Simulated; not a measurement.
# Calculated records

### Structural relaxation of random alloy of the zinc-blende GaAs-AlAs line, x = 0.375 (64 atoms)

The cell holds 64 atoms: 20 Ga, 32 As and 12 Al. Its edges and angles: a = 11.484 Å, b = 11.485 Å, c = 11.486 Å, α = 90.0°, β = 90.0°, γ = 90.0°. It derives from GaAs (zinc-blende GaAs-AlAs) and AlAs, repeated 2×2×2. zinc-blende GaAs-AlAs: 64 atoms, 12 of 32 Ga sites given to Al at random, cell and internal coordinates interpolated linearly between the end members (Vegard's rule), displaced by a Gaussian of 0.02 Å. Lattice constants are starting values near those of PBE; then relaxed.

| Item | Value |
| --- | --- |
| method | Kohn-Sham DFT, PBE, PAW (set soft_2), plane waves (and 3 further levels or steps) |
| program | unnamed code |
| settings of one run | cutoff 420 eV, 1×1×1 k-mesh, Fermi-Dirac occupations, smearing width 0.025 eV, threads 4, repeats 1×1×1, PAW set soft 2 |
| cost | 7 runs, 29 min in all on 4 threads of Intel Xeon at 2.50GHz (Skylake/Cascade Lake), shared host (the runs of this entry) |
| notes | One k-point samples the zone, so gaps and level spacings can miss the band edges. The highest filled and lowest empty levels differ by 0.716 eV (at Γ alone); a semilocal functional tends to put such gaps too low. The host structure and its lattice constant were typed by rule, without a check against the phase diagram. Only the Γ point is sampled in the main run, in a cell whose shortest periodic width is 11 Å. |
| energy change in the relaxation | -4.88 meV/atom |
| r.m.s. displacement | 0.031 Å |
| largest displacement | 0.063 Å |
| free energy per atom | -3711.3617 eV/atom |
| density | 4.511 g/cm³ |
| pressure | 0.02083 GPa |
| r.m.s. force component | 0.00183 eV/Å |
| spacing of highest filled and lowest empty level | 0.7163 eV |
| wall time of the 7 DFT runs | 29 min |

Relaxation lowers the energy by 4.88 meV/atom and moves atoms by 0.031 Å r.m.s.; the r.m.s. force component goes from 0.21 to 0.0018 eV/Å. Displacements are taken in the final cell, so they leave out its strain. By the final cutoffs no bond was broken or made. The cell shrank by 0.0 % in volume.

## Relaxing random alloy of the zinc-blende GaP-GaAs line, x = 0.5 (64 atoms)

The cell holds 64 atoms: 32 Ga, 16 P and 16 As. Cell: a = 11.259 Å, b = 11.258 Å, c = 11.257 Å, α = 90.0°, β = 90.0°, γ = 90.0°. It derives from GaP (zinc-blende GaP-GaAs) and GaAs, repeated 2×2×2. zinc-blende GaP-GaAs: 64 atoms, 16 of 32 P sites given to As at random, cell and internal coordinates interpolated linearly between the end members (Vegard's rule), displaced by a Gaussian of 0.02 Å. Lattice constants are starting values near those of PBE; then relaxed.

- method: Kohn-Sham DFT, PBE, PAW (set soft_2), plane waves (and 3 further levels or steps)
- program: unnamed code
- settings of one run: cutoff 420 eV, 1×1×1 k-mesh, Fermi-Dirac occupations, smearing width 0.025 eV, threads 4, repeats 1×1×1, PAW set soft 2
- cost: 7 runs, 28 min in all on 4 threads of Intel Xeon at 2.50GHz (Skylake/Cascade Lake), shared host (the runs of this entry)
- notes: One k-point samples the zone, so gaps and level spacings can miss the band edges. Between filled and empty levels lie 0.797 eV (at Γ alone); a semilocal functional tends to put such gaps too low. The host structure and its lattice constant were typed by rule, without a check against the phase diagram. Only the Γ point is sampled in the main run, in a cell whose shortest periodic width is 11 Å.
- energy change in the relaxation: -15.52 meV/atom
- r.m.s. displacement: 0.059 Å
- largest displacement: 0.1 Å
- free energy per atom: -3294.7619 eV/atom
- density: 4.569 g/cm³
- pressure: -0.002398 GPa
- r.m.s. force component: 0.00087 eV/Å
- spacing of highest filled and lowest empty level: 0.7974 eV
- wall time of the 7 DFT runs: 28 min

Relaxation lowers the energy by 15.5 meV/atom and moves atoms by 0.059 Å r.m.s.; the r.m.s. force component goes from 0.34 to 8.7e-4 eV/Å. Displacements are taken in the final cell, so they leave out its strain. By the final cutoffs no bond was broken or made. The cell shrank by 0.1 % in volume.

[Hosts, paths, dates, database ids (printed as entryN), source tags and the programs' standing remarks are cut or masked in the printed files.]
